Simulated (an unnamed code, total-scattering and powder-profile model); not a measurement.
**A powder scan of BaTi3Ni**

Simulated profile: kinematic lines, pseudo-Voigt shape with a Gaussian part from the instrument and a Lorentzian part 0.9λ/(D cos θ) + 4ε tan θ from the sample; no absorption or asymmetry.

Set-up: Co Kα1+Kα2 X-rays, λ = 1.789 Å (Kα1); 5° to 80° in steps of 0.013°; instrument width H² = U tan²θ + V tan θ + W with U = 0.0146, V = -0.00438, W = 0.00803 deg²; strongest peak 10000 counts, Poisson noise, background 5 % of it at low angle. The phase is pure BaTi3Ni. A made-up structure: cell and coordinates come from a PBE relaxation of a made-up starting structure. Peaks picked from the smoothed scan:

```
2θ (°)  height  FWHM (°)
17.809     1.5     0.238
24.796    32.0     0.224
32.917    16.2     0.234
35.715   100.0     0.242
37.658    73.5     0.238
47.209    44.3     0.268
49.620     1.8     0.253
51.653     8.6     0.280
54.057     6.7     0.289
55.353     1.4     0.270
60.571    33.3     0.398
65.883    23.8     0.339
68.964    11.0     0.330
70.497     0.7     0.363
72.546     5.4     0.350
74.525     1.3     0.246
75.605     1.7     0.350
76.493     2.2     0.406
78.584     1.7     0.365
```

Picked widths are read at half the prominence, so those of peaks with close neighbours or at the end of the range are artefacts. Each line has a Kα2 partner, which isn't picked apart here.

Q: What cell do the peaks give, and how far can it be trusted?

On tetragonal axes (1/d² = (h² + k²)/a² + l²/c²) the peaks free of neighbours at other d are 24.796° = 101, 32.917° = 110, 37.658° = 112, 47.209° = 200, 51.653° = 105, 54.057° = 211, 65.883° = 116, 68.964° = 220, 72.546° = 215, 75.605° = 206, 76.493° = 008, 78.584° = 310. Least squares on the picked positions gives a = 4.4675 Å, c = 11.5611 Å, r.m.s. 0.0131° in 2θ. The other picked peaks are weak, overlap or lie at the end of the range, and are left out of the fit. Where Kα1 and Kα2 aren't resolved the maximum lies above the Kα1 position, which biases the cell low.

The simulation used a = 4.4693 Å, c = 11.5621 Å in I-4m2, with crystallites of 60 nm; 21 lines above 0.2 % of the strongest lie in the range and 19 maxima were picked. The fitted edges miss the true ones by up to 0.0018 Å.

All indices obey h+k+l=2n, so the lattice is body-centred (I). The space group sets no further condition on zones or rows. Absences alone leave I4, I-4, I4/m, I422, I4mm, I-4m2, I-42m and I4/mmm; intensities must choose among them.

Run time: 2.9 min on 4 threads of Arm Neoverse V2, shared host (unnamed code, cell relaxation, PBE, spin-polarised, BaTi3Ni, 5 atoms, k-mesh 8×8×8, cutoff 420 eV).

[Logs are printed without paths, hosts, clocks, repeated set-up lines and the standing remarks that a program may print on its own settings, such as how far it seeks lower states.]

[A formula made up here can match a known compound.]
